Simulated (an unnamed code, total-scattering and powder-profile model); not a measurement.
## What does this PDF say?

The sample is crystalline RbCd4N3. G(r) = 4πr[ρ(r) − ρ₀] is calculated in real space: each pair gives a Gaussian of variance (Ui + Uj)(1 − δ₂/r² + Qbroad²r²) and weight bi bj/⟨b⟩², damped by exp(−(Qdamp r)²/2) and cut at Qmax. Settings: X-ray weights (bi = Z), Uiso Cd 0.0049, Rb 0.0056, N 0.0078 Å², Qmax 27 Å⁻¹, Qdamp 0.045 Å⁻¹, Qbroad 0.017 Å⁻¹, δ₂ 1 Å², r up to 10.0 Å.

```text
 1.00  -0.72   1.20  -0.87   1.40  -1.00   1.60  -1.14
 1.80  -1.27   2.00  -1.30   2.20  -0.40   2.40  -0.58
 2.60  -1.70   2.80  -1.17   3.00   5.57   3.20  -0.47
 3.40   0.76   3.60  -1.01   3.80   6.01   4.00  -2.04
 4.20  -2.80   4.40  -1.53   4.60   0.37   4.80   2.94
 5.00   1.17   5.20  -1.25   5.40  -3.48   5.60  -2.41
 5.80  -2.40   6.00   1.85   6.20   5.09   6.40   1.50
 6.60   0.89   6.80  -2.72   7.00  -1.31   7.20   1.39
 7.40  -0.38   7.60   1.92   7.80  -1.12   8.00  -0.40
 8.20   4.38   8.40  -3.53   8.60  -4.96   8.80  -2.14
 9.00   3.16   9.20  -1.59   9.40  -0.94   9.60   0.76
 9.80   5.48  10.00   3.34
```
(pairs of r in Å and G in Å⁻²)

Q: Which pairs make the first peaks, at what distances and how many?

| maximum (Å) | G (Å⁻²) | heaviest pairs near it |
| --- | --- | --- |
| 2.27 | -0.3 | Cd–N 2.203 to 2.311 Å, 2 per Cd on average |
| 3.00 | 5.6 | Cd–Cd 2.990 to 3.007 Å, 4.5 per Cd on average |
| 3.37 | 0.9 | Cd–Rb 3.378 Å, 1.5 per Cd on average |
| 3.79 | 6.1 | Cd–Cd 3.787 Å, 6 per Cd on average |

Weights bi bj/⟨b⟩² an atom pair: Cd–Cd 2.36, Cd–Rb 1.82, Cd–N 0.34, Rb–Rb 1.40, Rb–N 0.27, N–N 0.05.

Further pairs under 3.3 Å, not among the heaviest above: Cd–N 2.418 Å, 1.5 per Cd; Cd–N 3.071 Å, 0.5 per Cd; Rb–N 3.176 Å, 6 per Rb.

Below the shortest distance G follows −4πρ₀r with ρ₀ = 0.0570 Å⁻³, a slope of -0.717 Å⁻³. The cut at Qmax adds ripples of period 2π/Qmax = 0.23 Å.

The structure:

Space group R-3m (no. 166), a = 3.7872 Å, c = 33.8768 Å.

| site | atom | x | y | z |
| --- | --- | --- | --- | --- |
| 6c | Cd | 0 | 0 | 0.6971 |
| 6c | Cd | 0 | 0 | 0.9093 |
| 3b | Rb | 2/3 | 1/3 | 5/6 |
| 3a | N | 0 | 0 | 0 |
| 6c | N | 0 | 0 | 0.7653 |

The structure is made up (other elements in a known structure type) and was relaxed with DFT (PBEsol) in that symmetry; it need not be stable.

The run (unnamed code, cell relaxation, PBEsol, RbCd4N3, 8 atoms, k-mesh 7×7×7, cutoff 420 eV) took 50 s on 4 threads of Arm Neoverse V2, shared host.

[Logs are printed without paths, hosts, clocks, repeated set-up lines and the standing remarks that a program may print on its own settings, such as how far it seeks lower states.]

[A formula made up here can match a known compound.]
